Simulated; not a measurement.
# Simulated STM of 2 layers of PbTe on Mo(100)

Aim: Tersoff-Hamann images and vacuum spectra of 2 layers of PbTe on Mo(100).

Calculated with an electronic-structure code; plane-wave DFT, PBE-D3(BJ), built-in PAW, in the first sound run; inputs show where later runs differ.

Report form: the programs' logs are mostly left out.

### 1. The starting structure

The cell holds 12 atoms: 8 Mo, 2 Pb and 2 Te. Cell: a = 4.568 Å, b = 4.568 Å, c = 27.555 Å, α = 90.0°, β = 90.0°, γ = 90.0°. Vacuum lies along c.

### 2. Relaxing the slab

The structure is relaxed first, because levels and dipoles at a surface follow the positions of the outer atoms.

File input.yaml:

```yaml
crystal:
  lattice:
    - [4.56790981, 0.0, 0.0]
    - [0.0, 4.56790981, 0.0]
    - [0.0, 0.0, 27.555]
  atoms:
    - { symbol: Mo, position: [0.0, 0.5, 0.3084739612] }
    - { symbol: Mo, position: [0.5, 0.0, 0.3084739612] }
    - { symbol: Mo, position: [0.0, 0.0, 0.3656323716] }
    - { symbol: Mo, position: [0.5, 0.5, 0.3656323716] }
    - { symbol: Mo, position: [0.0, 0.5, 0.4227907821] }
    - { symbol: Mo, position: [0.5, 0.0, 0.4227907821] }
    - { symbol: Mo, position: [0.0, 0.0, 0.4799491925] }
    - { symbol: Mo, position: [0.5, 0.5, 0.4799491925] }
    - { symbol: Pb, position: [0.5, 0.5, 0.5743059336] }
    - { symbol: Te, position: [0.0, 0.0, 0.5743059336] }
    - { symbol: Pb, position: [0.0, 0.0, 0.6915260388] }
    - { symbol: Te, position: [0.5, 0.5, 0.6915260388] }
kpoints:
  mp_grid: { grid: [6, 6, 1] }
hamiltonian:
  xc: pbe
  dispersion: d3bj
scf:
  occupations: { method: fermi_dirac, width: 0.1 }
  convergence: { dr2_threshold: 1.0e-08 }
efield:
  axis: 3
  dipole_correction: true
  ramp_position: 0.97
  ramp_width: 0.06
relax:
  f_tol: 0.015
  max_steps: 90
  constraints: [{ sites: [0, 1, 2, 3] }]
output:
  write_potential: true
  write_density: true
  volumetric_format: npy
```

Started as:

```console
$ dft run input.yaml --threads 4 --pin off --max-ram 6144MiB --backend cpu --events-out ev --progress --plain --runs-dir out
```

Elapsed: 67 s, on 4 threads of Arm Neoverse V2, shared host; peak memory 1.6 GiB; 4.4 min of CPU time.

Relaxation path:

| step | energy less that of the first step (eV) | largest force component (eV/Å) |
| --- | --- | --- |
| 1 | 0.0000 | 3.8665 |
| 2 | -0.6590 | 0.5820 |
| 3 | -0.7053 | 0.2250 |
| 4 | -0.7177 | 0.0643 |
| 5 | -0.7181 | 0.0092 |

Forces are held to the 8 operations that the run works with; a distortion that breaks them can't arise in this run.

The atoms that moved most (Å):

| atom | dx | dy | dz | length |
| --- | --- | --- | --- | --- |
| Mo8 | 0.000 | 0.000 | -0.271 | 0.271 |
| Te12 | 0.000 | 0.000 | -0.206 | 0.206 |
| Mo7 | 0.000 | 0.000 | -0.146 | 0.146 |
| Pb9 | 0.000 | 0.000 | -0.050 | 0.050 |
| Te10 | 0.000 | 0.000 | 0.044 | 0.044 |
| Pb11 | 0.000 | 0.000 | -0.033 | 0.033 |
| Mo5 | 0.000 | 0.000 | 0.013 | 0.013 |
| Mo6 | 0.000 | 0.000 | 0.013 | 0.013 |

This step gave:

```yaml
energy_at_zero_smearing: -77419.7570 eV
work_function_upper_face: 3.731 eV
work_function_lower_face: 3.808 eV
dipole_along_the_normal: 0.008852 e·Å
step_between_the_vacuum_levels: -0.07677 eV
```

The relaxation took 5 steps and lowered the energy by 0.72 eV; the largest force on the free atoms ends at 0.0092 eV/Å.

The work function of the upper face is 3.73 eV.

### 3. Images and spectra

This step: plane-wave DFT, PBE-D3(BJ), built-in PAW; Tersoff-Hamann images.

In the Tersoff-Hamann model the current follows the density of the states between the Fermi level and the bias, at the tip's place. That density is a faint tail, so the mesh is dense, empty bands are added and converged tightly, and narrow windows give the spectrum.

File input.yaml:

```yaml
crystal:
  lattice:
    - [4.56790981, 0.0, 0.0]
    - [0.0, 4.56790981, 0.0]
    - [0.0, 0.0, 27.555]
  atoms:
    - { symbol: Mo, position: [0.0, 0.5, 0.3084739612] }
    - { symbol: Mo, position: [0.5, 0.0, 0.3084739612] }
    - { symbol: Mo, position: [0.0, 0.0, 0.3656323716] }
    - { symbol: Mo, position: [0.5, 0.5, 0.3656323716] }
    - { symbol: Mo, position: [0.0, 0.5, 0.4232530683] }
    - { symbol: Mo, position: [0.5, 0.0, 0.4232530683] }
    - { symbol: Mo, position: [0.0, 0.0, 0.4746591604] }
    - { symbol: Mo, position: [0.5, 0.5, 0.4701118556] }
    - { symbol: Pb, position: [0.5, 0.5, 0.5724991757] }
    - { symbol: Te, position: [0.0, 0.0, 0.5758902027] }
    - { symbol: Pb, position: [0.0, 0.0, 0.6903183749] }
    - { symbol: Te, position: [0.5, 0.5, 0.6840420652] }
kpoints:
  mp_grid: { grid: [14, 14, 1] }
hamiltonian:
  xc: pbe
  dispersion: d3bj
scf:
  occupations: { method: fermi_dirac, width: 0.05 }
  convergence: { dr2_threshold: 1.0e-09 }
  n_extra_bands: 25
efield:
  axis: 3
  dipole_correction: true
  ramp_position: 0.97
  ramp_width: 0.06
output:
  band_densities:
    - { e_range: [-0.2, 0] }
    - { e_range: [-0.7, 0] }
    - { e_range: [-1.5, 0] }
    - { e_range: [0, 0.2] }
    - { e_range: [0, 0.7] }
    - { e_range: [0, 1.5] }
    - { e_range: [-2.0, -1.8] }
    - { e_range: [-1.8, -1.6] }
    - { e_range: [-1.6, -1.4] }
    - { e_range: [-1.4, -1.2] }
    - { e_range: [-1.2, -1.0] }
    - { e_range: [-1.0, -0.8] }
    - { e_range: [-0.8, -0.6] }
    - { e_range: [-0.6, -0.4] }
    - { e_range: [-0.4, -0.2] }
    - { e_range: [0.2, 0.4] }
    - { e_range: [0.4, 0.6] }
    - { e_range: [0.6, 0.8] }
    - { e_range: [0.8, 1.0] }
    - { e_range: [1.0, 1.2] }
    - { e_range: [1.2, 1.4] }
    - { e_range: [1.4, 1.6] }
    - { e_range: [1.6, 1.8] }
    - { e_range: [1.8, 2.0] }
  band_residual_tolerance: 0.0001
  dos: { projected: true, e_range: [-5, 4] }
  write_potential: true
  write_density: true
  volumetric_format: npy
```

Wall time 2.2 min (4 threads); peak memory 3 GiB; 8.8 min of CPU time.

Numbers from this step:

| Quantity | Value |
| --- | --- |
| energy at zero smearing | -77419.7416 eV |
| work function, upper face | 3.715 eV |
| work function, lower face | 3.785 eV |
| dipole along the normal | 0.008111 e·Å |
| decay constant at -0.2 V | 0.9439 Å⁻¹ |
| decay constant at -0.7 V | 0.9930 Å⁻¹ |
| decay constant at -1.5 V | 1.013 Å⁻¹ |
| decay constant at +0.2 V | 0.9506 Å⁻¹ |
| decay constant at +0.7 V | 0.9596 Å⁻¹ |
| decay constant at +1.5 V | 0.9544 Å⁻¹ |
| step between the vacuum levels | -0.07035 eV |

Tip height over the top atom over a1 and a2. Constant current at the density 1.890e-04 e/Å^3, sample bias +0.2 V.

Ten even steps from '_' (2.85 Å) to '@' (3.27 Å):
```
@@@@%%##++--..______..--++##%%@@
%%%%##**++--..______..--++**##%%
####**++==::..______..::==++**##
**++++==--..__________..--==++++
==----::....__________....::----
::......__________________......
________________________________
________________________________
________________________________
::......__________________......
==----::....__________....::----
**++++==--..__________..--==++++
####**++==::..______..::==++**##
%%%%##**++--..______..--++**##%%
@@@@%%##++--..______..--++##%%@@
@@@@%%##**==::______::==**##%%@@
```
Columns: a1 from 0 to 0.938; rows upwards: a2 from 0 to 0.938.

Tip height over the top atom over a1 and a2. Constant current at the density 1.138e-05 e/Å^3, sample bias +0.2 V.

Ten even steps from '_' (4.42 Å) to '@' (4.61 Å):
```
@@@@%%##**++--::::::--++**##%%@@
@@%%%%##++==--::::::--==++##%%%%
######**++--::::..::::--++**####
****++++==--::......::--==++++**
++++==----::..______..::----==++
------::::..__________..::::----
::::::::..______________..::::::
::::::....______________....::::
::::::::..______________..::::::
------::::..__________..::::----
++++==----::..______..::----==++
****++++==--::......::--==++++**
######**++--::::..::::--++**####
@@%%%%##++==--::::::--==++##%%%%
@@@@%%##**++--::::::--++**##%%@@
@@@@@@##**++--::::::--++**##@@@@
```
Columns: a1 from 0 to 0.938; rows upwards: a2 from 0 to 0.938.

Tip height over the top atom over a1 and a2. Constant current at the density 2.702e-05 e/Å^3, sample bias +0.7 V.

Values in Å, 16 rows by 16 columns:
```
4.60 4.59 4.58 4.56 4.54 4.51 4.48 4.46 4.46 4.46 4.48 4.51 4.54 4.56 4.58 4.59
4.59 4.58 4.57 4.55 4.53 4.50 4.48 4.46 4.46 4.46 4.48 4.50 4.53 4.55 4.57 4.58
4.57 4.56 4.55 4.53 4.51 4.49 4.47 4.46 4.46 4.46 4.47 4.49 4.51 4.53 4.55 4.56
4.54 4.54 4.53 4.51 4.50 4.48 4.47 4.46 4.46 4.46 4.47 4.48 4.50 4.51 4.53 4.54
4.51 4.51 4.50 4.49 4.48 4.47 4.46 4.46 4.46 4.46 4.46 4.47 4.48 4.49 4.50 4.51
4.48 4.48 4.48 4.47 4.47 4.46 4.46 4.46 4.46 4.46 4.46 4.46 4.47 4.47 4.48 4.48
4.47 4.46 4.46 4.46 4.46 4.46 4.46 4.46 4.46 4.46 4.46 4.46 4.46 4.46 4.46 4.46
4.46 4.46 4.46 4.46 4.46 4.46 4.46 4.46 4.46 4.46 4.46 4.46 4.46 4.46 4.46 4.46
4.47 4.46 4.46 4.46 4.46 4.46 4.46 4.46 4.46 4.46 4.46 4.46 4.46 4.46 4.46 4.46
4.48 4.48 4.48 4.47 4.47 4.46 4.46 4.46 4.46 4.46 4.46 4.46 4.47 4.47 4.48 4.48
4.51 4.51 4.50 4.49 4.48 4.47 4.46 4.46 4.46 4.46 4.46 4.47 4.48 4.49 4.50 4.51
4.54 4.54 4.53 4.51 4.50 4.48 4.47 4.46 4.46 4.46 4.47 4.48 4.50 4.51 4.53 4.54
4.57 4.56 4.55 4.53 4.51 4.49 4.47 4.46 4.46 4.46 4.47 4.49 4.51 4.53 4.55 4.56
4.59 4.58 4.57 4.55 4.53 4.50 4.48 4.46 4.46 4.46 4.48 4.50 4.53 4.55 4.57 4.58
4.60 4.59 4.58 4.56 4.54 4.51 4.48 4.46 4.46 4.46 4.48 4.51 4.54 4.56 4.58 4.59
4.61 4.60 4.59 4.57 4.54 4.51 4.48 4.47 4.46 4.47 4.48 4.51 4.54 4.57 4.59 4.60
```
Columns: a1 from 0 to 0.938; rows upwards: a2 from 0 to 0.938.

Tip height over the top atom over a1 and a2. Constant current at the density 1.736e-03 e/Å^3, sample bias +1.5 V.

Ten even steps from '0' (2.64 Å) to '9' (3.41 Å):
```
9998653111356899
9987642101246789
8876532000235678
7665421000124566
5543210000012345
3322100000001223
1110000000000011
1100000000000001
1110000000000011
3322100000001223
5543210000012345
7665421000124566
8876532000235678
9987642101246789
9998653111356899
9998753111357899
```
Columns: a1 from 0 to 0.938; rows upwards: a2 from 0 to 0.938.

Density over a1 and a2. Constant height 4.5 Å over the top atom, sample bias +1.5 V.

Ten even steps from '_' (0.54 × 1e-4 e/Å³) to '@' (1.78 × 1e-4 e/Å³):
```
@@@@%%##**==--::::::--==**##%%@@
%%%%##**++==--::::::--==++**##%%
####**++==--::::..::::--==++**##
****++==--::::......::::--==++**
======--::::..______..::::--====
------::::..__________..::::----
--::::::..______________..::::::
::::::....______________....::::
--::::::..______________..::::::
------::::..__________..::::----
======--::::..______..::::--====
****++==--::::......::::--==++**
####**++==--::::..::::--==++**##
%%%%##**++==--::::::--==++**##%%
@@@@%%##**==--::::::--==**##%%@@
@@@@%%##**==----::----==**##%%@@
```
Columns: a1 from 0 to 0.938; rows upwards: a2 from 0 to 0.938.

Table of local density of states 4 A over the top atom by energy, zero at the Fermi level; values in e/(Å³ eV):

| energy (eV) | mean over the cell | over Pb (atom 11) | over Te (atom 12) |
| --- | --- | --- | --- |
| -1.90 | 8.4e-6 | 4.4e-6 | 1.9e-5 |
| -1.70 | 5.6e-6 | 3.6e-6 | 1.0e-5 |
| -1.50 | 2.0e-5 | 1.2e-5 | 3.5e-5 |
| -1.30 | 7.4e-6 | 1.2e-5 | 8.8e-6 |
| -1.10 | 6.8e-6 | 8.4e-6 | 9.6e-6 |
| -0.90 | 4.9e-6 | 5.8e-6 | 6.4e-6 |
| -0.70 | 7.3e-6 | 8.0e-6 | 1.1e-5 |
| -0.50 | 4.3e-5 | 5.3e-5 | 4.6e-5 |
| -0.30 | 9.6e-5 | 1.3e-4 | 7.9e-5 |
| -0.10 | 9.9e-5 | 1.4e-4 | 8.1e-5 |
| 0.10 | 1.5e-4 | 2.0e-4 | 1.3e-4 |
| 0.30 | 5.2e-5 | 6.0e-5 | 6.2e-5 |
| 0.50 | 1.1e-4 | 1.3e-4 | 1.1e-4 |
| 0.70 | 1.6e-4 | 2.8e-4 | 9.3e-5 |
| 0.90 | 1.9e-4 | 3.6e-4 | 7.7e-5 |
| 1.10 | 2.4e-4 | 5.0e-4 | 7.7e-5 |
| 1.30 | 2.8e-4 | 6.4e-4 | 8.9e-5 |
| 1.50 | 3.3e-4 | 6.8e-4 | 1.4e-4 |
| 1.70 | 1.2e-4 | 1.8e-4 | 8.6e-5 |
| 1.90 | 1.8e-4 | 2.7e-4 | 1.5e-4 |

States from 0 to 0.2 eV. The planar mean of the window's density by height over the top atom:

| height over the top atom (Å) | planar mean of the window's density (e/Å³) |
| --- | --- |
| 1.50 | 0.00184 |
| 1.75 | 0.00137 |
| 2.00 | 9.7e-4 |
| 2.25 | 6.6e-4 |
| 2.50 | 4.4e-4 |
| 2.75 | 2.9e-4 |
| 3.00 | 1.9e-4 |
| 3.25 | 1.2e-4 |
| 3.50 | 7.7e-5 |
| 3.75 | 4.8e-5 |
| 4.00 | 3.0e-5 |
| 4.25 | 1.9e-5 |
| 4.50 | 1.1e-5 |
| 4.75 | 7.0e-6 |
| 5.00 | 4.2e-6 |
| 5.25 | 2.6e-6 |
| 5.50 | 1.5e-6 |
| 5.75 | 9.3e-7 |
| 6.00 | 5.6e-7 |
| 6.25 | 3.3e-7 |
| 6.50 | 2.0e-7 |
| 6.75 | 1.2e-7 |
| 7.00 | 6.8e-8 |

Projected DOS per atom over height of the atomic layer and energy from the Fermi level. Layers: Mo2 Mo2 Mo2 Mo2 TePb TePb from below.

Ten even steps from '0' (0.06 states/eV) to '9' (3.37 states/eV), each cell a mean:
```
233411
111100
356311
456411
544312
643213
421212
311200
511300
931600
621500
322301
322312
322312
344323
366422
355312
234322
134221
034110
012110
000000
```
Columns: height of the atomic layer (Å) from 8.5 to 18.9 (not evenly spaced); rows upwards: energy from the Fermi level (eV) from -4.97 to 3.29.

Band density in the ca plane at fractional y = 0.000, with atoms of Mo and Te and Pb within 0.2 Å of it.

Ten steps, logarithmic in the rise over the least value, from '0' (0.01 × 1e-2 Å⁻³) to '9' (8.54 × 1e-2 Å⁻³), each cell a mean:
```
22333334577754457988752111221334433333432100
23344444567643356877753112322233320023322100
23455555555432345555542112332222220022221000
23567777653234555544432101222111110011111000
23579999753246676544432000121100000001110000
23579999753257776544432000111100000000000000
23579999753257776544432000111100000000100000
23578889753245665544432001222100100001110000
23466666654333345545542102332111210012211000
23445445566532346666653112332223320023321100
22344434577753457888753112222234421123432100
22333334577764456888752111221334434443432100
```
Columns run along c (16.0 Å, from fractional 0.23 to 0.81 of the cell), rows up along a (4.6 Å). Atoms in or near the plane, at fractional coordinates: Mo at (0.31, 0.50), Mo at (0.37, 0.00), Mo at (0.42, 0.50), Mo at (0.47, 0.00), Te at (0.58, 0.00), Pb at (0.69, 0.00).

Band density in the ca plane at fractional y = 0.000, with atoms of Mo and Te and Pb within 0.2 Å of it.

Ten steps, logarithmic in the rise over the least value, from '0' (0.00 Å⁻³) to '9' (0.41 Å⁻³), each cell a mean:
```
11223345677864457999852111221233322223321000
12234455677753457898752112222223310012221000
12345666665433356776542112332112210012211000
13467888754334556554431001221111100001110000
13579999754346676443321000111000000000000000
23579999754346776433221000111000000000000000
23579999754346776443321000111000000000000000
13468999754345666544321001121100000001100000
12456777654333456665532112222111110011110000
12344556666543456888642112332222210012211000
12233345777764457999852112222223311113321000
11222334677764456899752111221233333333321000
```
Columns run along c (16.0 Å, from fractional 0.23 to 0.81 of the cell), rows up along a (4.6 Å). Atoms in or near the plane, at fractional coordinates: Mo at (0.31, 0.50), Mo at (0.37, 0.00), Mo at (0.42, 0.50), Mo at (0.47, 0.00), Te at (0.58, 0.00), Pb at (0.69, 0.00).

(Continued in part 2 of 2.)

[Logs are printed without paths, hosts, clocks, repeated set-up lines and the standing remarks that a program may print on its own settings, such as how far it seeks lower states.]

[Hosts, paths, dates, database ids (printed as entryN), source tags and the programs' standing remarks are cut or masked in the printed files.]
